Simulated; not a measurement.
# LaBi (model cell, started as NiAs type): phonon inputs changed

Aim: a phonon run on LaBi (model cell, started as NiAs type) at the usual settings, then tests of other inputs against it.

Method: DFT PBEsol, scalar-relativistic, plane waves, PAW.

The structure was built from a prototype and need not be the compound's stable phase.

### Step 1. The structure

Symmetry: P6_3/mmc, No. 194, hexagonal system. The conventional cell has a = 4.575 Å, b = 4.575 Å, c = 8.058 Å, α = 90.00°, β = 90.00°, γ = 120.00°. La has 6 Bi at 3.32 Å nearest. Nearest to Bi lie 6 La at 3.32 Å. Farther neighbours are not listed.

Structure file:

```cif
data_structure
_symmetry_space_group_name_H-M 'P6_3/mmc'
_symmetry_Int_Tables_number 194
_cell_length_a 4.5747
_cell_length_b 4.5747
_cell_length_c 8.0581
_cell_angle_alpha 90.000
_cell_angle_beta 90.000
_cell_angle_gamma 120.000
_cell_volume 146.04
loop_
_atom_site_label
_atom_site_type_symbol
_atom_site_symmetry_multiplicity
_atom_site_Wyckoff_symbol
_atom_site_fract_x
_atom_site_fract_y
_atom_site_fract_z
_atom_site_occupancy
La1 La 2 a 0.00000 0.00000 0.00000 1
Bi1 Bi 2 c 0.33333 0.66667 0.25000 1
```

### Step 2. Response at finite wavevector

The cell comes from relaxations at this level that are not shown. The mesh has a single point along some directions, so zone-edge points there are not solved. Linear response on a 2×2×1 q mesh gives force constants as far as a supercell of that size would.

input.yaml reads:

```yaml
crystal:
  lattice:
    - [4.574673627, 2.8909e-06, 0.0]
    - [-2.2873393171, 3.9617821295, 0.0]
    - [0.0, 0.0, 8.0581060837]
  atoms:
    - { symbol: La, position: [0.0, 0.0, 0.0] }
    - { symbol: La, position: [0.0, 0.0, 0.5] }
    - { symbol: Bi, position: [0.3333333333, 0.6666666667, 0.25] }
    - { symbol: Bi, position: [0.6666666667, 0.3333333333, 0.75] }
kpoints:
  mp_grid: { grid: [10, 10, 6] }
hamiltonian:
  xc: pbesol
scf:
  occupations: { method: methfessel_paxton, width: 0.15 }
output:
  eigenvalues: true
phonons:
  method: dfpt
  qmesh: [2, 2, 1]
  temperatures: { t_max: 1000, t_step: 50 }
  qpath:
    path:
      - [[0.0, 0.0, 0.0], [0.5, 0.0, 0.0], [0.33333333, 0.33333333, 0.0], [0.0, 0.0, 0.0], [0.0, 0.0, 0.5], [0.5, 0.0, 0.5], [0.33333333, 0.33333333, 0.5], [0.0, 0.0, 0.5]]
      - [[0.5, 0.0, 0.5], [0.5, 0.0, 0.0]]
      - [[0.33333333, 0.33333333, 0.5], [0.33333333, 0.33333333, 0.0]]
    npoints: 10
```

The run is started by

```
$ dft run input.yaml --threads 4 --pin off --max-ram 7168MiB --backend cpu --events-out ev --progress --plain --runs-dir out
```

Numbers of over 12 decimals in the logs are rounded to 6 here.

The program printed:

```text
Engine: dft, aarch64-unknown-linux-gnu
Pseudopotentials: kind: paw
Pseudopotential: La, paw, valence charge 11, recommended cutoff 420 eV (normal), La.paw
Pseudopotential: Bi, paw, valence charge 15, recommended cutoff 420 eV (normal), Bi.paw
Functional definition: PBEsol
  exchange = pbesol_x
  correlation = pbesol_c
Crystal: 4 atoms, lattice volume = 146.044 Å³
Basis set: ecut = 420 eV, 2889 PW (Γ), exchange–correlation on 64×64×108 points (8 copies of the dense FFT grid, shifted against one another)
Bands: 32, of which v1, the nominal top of the filled ones, is band 26 counted from 1 (25 counted from 0)
Symmetry: 24 space group operations
k-points: 56 of 600
Non-local potential: La, projectors of the file, l = 0: 3, l = 1: 2, l = 2: 2, l = 3: 3
Non-local potential: Bi, projectors of the file, l = 0: 2, l = 1: 2, l = 2: 2, l = 3: 2
PAW form: soft (Blöchl's): semilocal exchange-correlation on the pseudo side does not see the compensation charge
PAW frozen core: La, regenerated for the run's functional, and the local potential with it (the file was generated under x = pbe(κ = 0.804, μ = 0.219515), c = pbe(β = 0.066725))
PAW frozen core: Bi, regenerated for the run's functional, and the local potential with it (the file was generated under x = pbe(κ = 0.804, μ = 0.219515), c = pbe(β = 0.066725))
PAW one-centre angular grid: La, 590 points (default); XC on 64 Gauss nodes
PAW one-centre angular grid: Bi, 590 points (default); XC on 64 Gauss nodes
Initial density: superposition of atomic densities (neutral atoms: chi_scale 0, normalization atom), corrected by the library's trained network
Initial wavefunctions: pseudopotential atomic-orbital guess
Functional: x = pbesol(κ = 0.804, μ = 0.123457), c = pbesol(β = 0.046)
SCF iter   1: F=—  HF=-36810.204791 eV  |F-HF|=—  |Δ(HF+E_count)|=         —  Δρ=2.05e-3  dr2=7.47e-3  ethr=1.77e-3  ⟨swp⟩=5.3  Hψ=7722  notcnv=0
preconditioner: auto → Kerker (q_TF=auto, 2.297 Å⁻¹)  [metal: Δε(μ)=0.027 eV  Ē_g=5.054 eV  σ=0.150 eV  W_gap=0.15  n_scr=34 (ndim 8)  ℏωp=12.3 eV  f_vac=0.000  D(μ)=0.91/eV (n_scr^D=2)]
SCF iter   2: F=—  HF=-36810.203928 eV  |F-HF|=—  |Δ(HF+E_count)|=   8.62e-4  S|Δr|=    0.00e0  Δρ=1.16e-3  dr2=2.02e-3  ethr=1.44e-5  ⟨swp⟩=2.2  Hψ=3870  notcnv=0  defer=22
SCF iter   3: F=—  HF=-36810.204047 eV  |F-HF|=—  |Δ(HF+E_count)|=   1.19e-4  S|Δr|=    0.00e0  Δρ=2.57e-4  dr2=1.02e-4  ethr=3.88e-6  ⟨swp⟩=2.9  Hψ=3237  notcnv=0  defer=22
SCF iter   4: F=—  HF=-36810.204061 eV  |F-HF|=—  |Δ(HF+E_count)|=   1.43e-5  S|Δr|=    0.00e0  Δρ=5.45e-5  dr2=9.13e-6  ethr=1.97e-7  ⟨swp⟩=2.1  Hψ=2199  notcnv=0  defer=22
SCF iter   5: F=—  HF=-36810.204050 eV  |F-HF|=—  |Δ(HF+E_count)|=   1.13e-5  S|Δr|=    0.00e0  Δρ=2.07e-5  dr2=1.11e-6  ethr=1.76e-8  ⟨swp⟩=2.0  Hψ=3084  notcnv=0  defer=22
SCF iter   6: F=—  HF=-36810.204063 eV  |F-HF|=—  |Δ(HF+E_count)|=   1.34e-5  S|Δr|=    0.00e0  Δρ=6.52e-6  dr2=1.06e-7  ethr=2.13e-9  ⟨swp⟩=2.2  Hψ=2290  notcnv=0  defer=24
SCF iter   7: F=—  HF=-36810.204063 eV  |F-HF|=—  |Δ(HF+E_count)|=   8.18e-9  S|Δr|=    0.00e0  Δρ=2.66e-6  dr2=2.33e-8  ethr=2.05e-10  ⟨swp⟩=2.2  Hψ=2840  notcnv=0  defer=24
SCF iter   8: F=—  HF=-36810.204063 eV  |F-HF|=—  |Δ(HF+E_count)|=   1.68e-9  S|Δr|=    0.00e0  Δρ=5.51e-7  dr2=5.74e-10  ethr=4.48e-11  ⟨swp⟩=2.0  Hψ=2204  notcnv=0  defer=24
SCF iter   9: F=—  HF=-36810.204063 eV  |F-HF|=—  |Δ(HF+E_count)|=  1.24e-10  S|Δr|=    0.00e0  Δρ=1.53e-7  dr2=3.33e-11  ethr=1.10e-12  ⟨swp⟩=2.0  Hψ=3190  notcnv=0  defer=24
SCF iter  10: F=-36810.204063 eV  HF=-36810.204063 eV  |F-HF|=1.46e-11  |Δ(HF+E_count)|=  2.91e-11  S|Δr|=    0.00e0  Δρ=3.47e-8  dr2=2.95e-12  ethr=1.00e-12  ⟨swp⟩=15.3  Hψ=11581  notcnv=0
SCF 1 converged in 10 iterations: F = -36810.204063 eV  dr2 = 2.95e-12
  greatest PAW one-centre occupation: 0.986 electrons in one spin orbital (limit 2), on the Bi atom at site 3 (counted from 0), in its partial waves of l = 2
phonons: the bands overlap, so this run is a metal and interpolates without the dipole-dipole term. If the crystal is really an insulator or semiconductor, its LO-TO splitting is missing
NSCF: frozen V_eff on 56 k-points
WARN: eigensolver did not converge in 3 slots of this pass, the one above among them; of largest residual over every band (k=4): 1 band(s) unlocked (lowest unlocked band 31, counted from 0; max residual 1.22e-3 eV among the unlocked bands, 1.22e-3 eV over every band); of lowest unlocked band (k=3): band 31
NSCF: frozen V_eff on 304 k-points
DFPT response loops at q = (0, 0, 0) (fractional): preconditioner auto → Kerker (q_TF=auto, 2.297 Å⁻¹) (partly filled bands, converged f_vac=0.000); β = 1.00, the filter's whole step (`scf.mixing.beta` (0.50) is not read by the response loops under this deck's `scf.mixing.preconditioner`; to damp them name `kerker` or `kerker_dos`, under which they read `scf.mixing.beta`, and type it under 1.00, their step now; both keys bind the ground state too); Broyden in place of MSR1
NSCF: frozen V_eff on 608 k-points
DFPT response loops at q = (0, -0.5, 0) (fractional): mixed as the last ones told, above
SCF converged after 10 iterations
Stability not checked: this state was not tested for a lower state beside it, because cold or Methfessel-Paxton smearing, or corrected tetrahedra, fill the levels in a way that the test cannot read (fill_not_monotonic; see scf.lower_state_search)
Free energy (F): -36810.204063 eV
Harris-Foulkes:  -36810.204063 eV  (|F-HF|=1.46e-11)
Internal energy: -36810.203801 eV  (E = F + TS)
E sigma→0 (E₀):  -36810.203998 eV
Entropy (-TS):   -0.000262 eV (-0.065 meV/atom)
Fermi energy:    9.767682 eV
--- Per-component energies (eV) ---
  E_band       = -309.795242
  E_kinetic    = 991.637642
  E_local      = -3967.314905  (includes V_loc(G=0)·N_el)
  E_nonlocal   = 1314.102250
  E_hartree    = 1319.720369
  E_xc         = -575.212354
  E_vxc        = -580.617631  (∫ρ·V_xc dr)
  E_paw        = -31678.996604  (= ΣΔE_a)
  E_vpaw       = -707.042377  (= ΣTr[D̂ρ^β])
  E_aug_tail   = -0.000941  (compensation charges beyond the density's cutoff)
  E_ewald      = -4214.657782
  E_core_change = 0.518523  (= ΣΔE_core)
  E_smearing   = -0.000262  (= −TS)
  E_closure    = 0.000000  (closes the sum)
  Σ components = -36810.204063   (vs F -36810.204063, Δ=0.00e0)
--- Band table (eV; the first three rows and the last of 56) ---
  k-point 0: bands = [... 22 lower, 8.4041, 9.5969, 9.7990, 10.1001, 10.1001, 11.1966, 11.1966, 11.2816, ... 2 higher]
  k-point 1: bands = [... 22 lower, 8.4766, 9.1490, 9.8799, 9.8799, 10.0451, 11.2356, 11.2356, 11.3172, ... 2 higher]
  k-point 2: bands = [... 22 lower, 8.6888, 8.6888, 9.4485, 9.4485, 10.4251, 11.2146, 11.3299, 11.3299, ... 2 higher]
  k-point 55: bands = [... 22 lower, 8.0990, 8.0990, 8.4772, 8.4772, 10.9958, 10.9958, 11.3401, 11.3401, ... 2 higher]
--- Phonons (Γ-DFPT): 4 representative perturbations + reference (Σ response iterations 12) ---
  ASR residual: 2.913e-5 → 0.000e0 eV/Å²; symmetrization residual: 2.476e-5 eV/Å²
  ASR residual per site (eV/Å²): 2.91e-5 2.91e-5 1.73e-5 1.73e-5
  Γ frequencies (cm⁻¹): 0.00 0.00 0.00 64.96 64.96 65.33 65.33 74.22 74.22 91.25 111.32 137.85
--- Phonons (arbitrary-q DFPT): 2 irreducible q on the 2×2×1 mesh ---
  q = [0.0000, 0.0000, 0.0000] (star 1, of the zone-centre solve; hermiticity 7.33e-6, symmetrization 5.92e-7): -0.00 -0.00 0.00 64.96 64.96 65.33 65.33 74.22 74.22 91.25 111.32 137.85
  q = [0.0000, -0.5000, 0.0000] (star 3, 6 solved perturbations in 1320 linear systems a pass and spin channel, the states on 304 of 600 k-point pairs; hermiticity 1.06e-5, symmetrization 1.28e-6): 34.90 48.34 51.43 70.48 74.41 79.99 81.42 83.24 86.92 114.53 122.10 127.02
  sum rule: each row above includes the acoustic sum rule's correction from the zone centre's row sums; it moved no ω² by more than (0.24 cm⁻¹)²
  mesh force constants: q→R imaginary residual 1.32e-17; ASR residual 2.913e-5 → 0.000e0 eV/Å²; symmetrization residual 3.109e-15 eV/Å²
  interpolated dispersion: 93 rows × 12 modes
  density of states and harmonic sums: on the 16×16×8 q-mesh, interpolated from the force constants of a 2×2×1 supercell (no non-analytic term)
  largest difference from the sums on the solved wave vectors: F 1.73e-1 eV, S 2.38e-4 and C_V 6.45e-5 eV/K
  zero-point energy: 0.058871 eV/cell   skipped modes (ω ≤ 0): 3   left out of the sums: 1.22e-4 of the cell's modes: C_V's classical limit lies that fraction below 3 k_B per atom; for a crystal, a wire or a layer, F and S can be off by more, and a phonons.interpolated_qmesh denser along its periods is the remedy for the sampling
```

Elapsed: 9.3 min, on 4 threads of Arm Neoverse V2, shared host; peak memory 3.7 GiB; 24 min of CPU time.

The column dr2 measures how far the density is from self-consistency, as an energy; F and HF (Harris–Foulkes) agree once it is small.

Numbers from this step:

```yaml
volume_per_atom: 36.51 Å³
gap_on_the_k_mesh: 0 eV
sum_rule_residual_before_enforcement: 2.91e-5 eV/Å²
point_group: 6/mmm
highest_optical_mode_at_the_zone_centre_no_lo_to_term: 137.8 cm⁻¹
lowest_optical_zone_centre_mode: 64.96 cm⁻¹
lowest_mode_on_the_q_mesh_acoustic_modes_at_gamma_apart: 34.9 cm⁻¹
highest_frequency_at_a_solved_wavevector_no_lo_to_term_at_gamma: 137.8 cm⁻¹
```

Frequencies (cm⁻¹) solved at each irreducible wavevector; negative means imaginary. Frequencies by wavevector, by row:

```
q in reciprocal lattice units  star  mode 1  mode 2  mode 3  mode 4  mode 10  mode 11  mode 12
                        0 0 0     1       0       0       0      65     91.2    111.3    137.8
                     0 -0.5 0     3    34.9    48.3    51.4    70.5    114.5    122.1      127
```

Symmetry leaves 2 wavevectors to solve. The lowest mode among them, the acoustic zeros apart, lies at q = (0, -0.5, 0) and is real, 34.9 cm⁻¹.

### Step 3. Test: response accuracy high

The change under test: response accuracy high. The key sets when the response loops end.

Edit input.yaml of step 2 so:

```diff
@@ -28 +28,2 @@
     npoints: 10
+  response_accuracy: high
```

The program printed:

```text
[...]
Crystal: 4 atoms, lattice volume = 146.044 Å³
Basis set: ecut = 420 eV, 2889 PW (Γ), exchange–correlation on 64×64×108 points (8 copies of the dense FFT grid, shifted against one another)
Bands: 32, of which v1, the nominal top of the filled ones, is band 26 counted from 1 (25 counted from 0)
Symmetry: 24 space group operations
k-points: 56 of 600
[...]
SCF iter   1: F=—  HF=-36810.204791 eV  |F-HF|=—  |Δ(HF+E_count)|=         —  Δρ=2.05e-3  dr2=7.47e-3  ethr=1.77e-3  ⟨swp⟩=5.3  Hψ=7722  notcnv=0
[...]
SCF iter  10: F=-36810.204063 eV  HF=-36810.204063 eV  |F-HF|=1.46e-11  |Δ(HF+E_count)|=  2.91e-11  S|Δr|=    0.00e0  Δρ=3.47e-8  dr2=2.95e-12  ethr=1.00e-12  ⟨swp⟩=15.3  Hψ=11581  notcnv=0
SCF 1 converged in 10 iterations: F = -36810.204063 eV  dr2 = 2.95e-12
[...]
NSCF: frozen V_eff on 56 k-points
[...]
SCF converged after 10 iterations
[...]
Free energy (F): -36810.204063 eV
[...]
Internal energy: -36810.203801 eV  (E = F + TS)
E sigma→0 (E₀):  -36810.203998 eV
Entropy (-TS):   -0.000262 eV (-0.065 meV/atom)
Fermi energy:    9.767682 eV
[...]
--- Band table (eV; the first three rows and the last of 56) ---
  k-point 0: bands = [... 22 lower, 8.4041, 9.5969, 9.7990, 10.1001, 10.1001, 11.1966, 11.1966, 11.2816, ... 2 higher]
  k-point 1: bands = [... 22 lower, 8.4766, 9.1490, 9.8799, 9.8799, 10.0451, 11.2356, 11.2356, 11.3172, ... 2 higher]
  k-point 2: bands = [... 22 lower, 8.6888, 8.6888, 9.4485, 9.4485, 10.4251, 11.2146, 11.3299, 11.3299, ... 2 higher]
  k-point 55: bands = [... 22 lower, 8.0990, 8.0990, 8.4772, 8.4772, 10.9958, 10.9958, 11.3401, 11.3401, ... 2 higher]
[...]
ASR residual: 3.407e-5 → 0.000e0 eV/Å²; symmetrization residual: 1.143e-7 eV/Å²
  ASR residual per site (eV/Å²): 3.41e-5 3.41e-5 3.07e-6 3.07e-6
[...]
--- Phonons (arbitrary-q DFPT): 2 irreducible q on the 2×2×1 mesh ---
[...]
interpolated dispersion: 93 rows × 12 modes
[...]
```

Run time: 9.5 min. Hardware: 4 threads; peak memory 3.7 GiB.

This step gave:

| Property | Result |
| --- | --- |
| sum-rule residual before enforcement | 3.41e-5 eV/Å² |

Frequencies (cm⁻¹) solved at each irreducible wavevector; negative means imaginary. Frequencies by wavevector, by row:

```
q in reciprocal lattice units  star  mode 1  mode 2  mode 3  mode 4  mode 10  mode 11  mode 12
                        0 0 0     1       0       0       0      65     91.2    111.3    137.8
                     0 -0.5 0     3    34.9    48.3    51.4    70.5    114.5    122.1      127
```

Patterns of degenerate modes are one choice out of their space. The modes at Γ (shares of kinetic energy by element, %):

```
mode  frequency (cm⁻¹)  symmetry  La %  Bi %
   1               0.0  acoustic    40    60
   2               0.0  acoustic    40    60
   3               0.0  acoustic    40    60
   4              65.0       E2g     0   100
   5              65.0       E2g     0   100
   6              65.3       E2u   100     0
   7              65.3       E2u   100     0
   8              74.2       E1u    60    40
   9              74.2       E1u    60    40
  10              91.2       B1g     0   100
  11             111.3       A2u    60    40
  12             137.8       B2u   100     0
```

Displacements in mode 4 (65.0 cm⁻¹), the largest set to 1:
```
La1  0.00  0.00  0.00
La2  0.00  0.00  0.00
Bi3 -0.74  1.00  0.00
Bi4  0.74 -1.00  0.00
```

Displacements in mode 12 (137.8 cm⁻¹), the largest set to 1:
```
La1  0.00  0.00  1.00
La2  0.00  0.00 -1.00
Bi3  0.00  0.00  0.00
Bi4  0.00  0.00  0.00
```

With response accuracy high the modes on the same q mesh, paired by rank, move by less than 0.1 cm⁻¹.

(Continued in part 2 of 2.)

[Logs are printed without paths, hosts, clocks, repeated set-up lines and the standing remarks that a program may print on its own settings, such as how far it seeks lower states.]

[Hosts, paths, dates, database ids (printed as entryN), source tags and the programs' standing remarks are cut or masked in the printed files.]
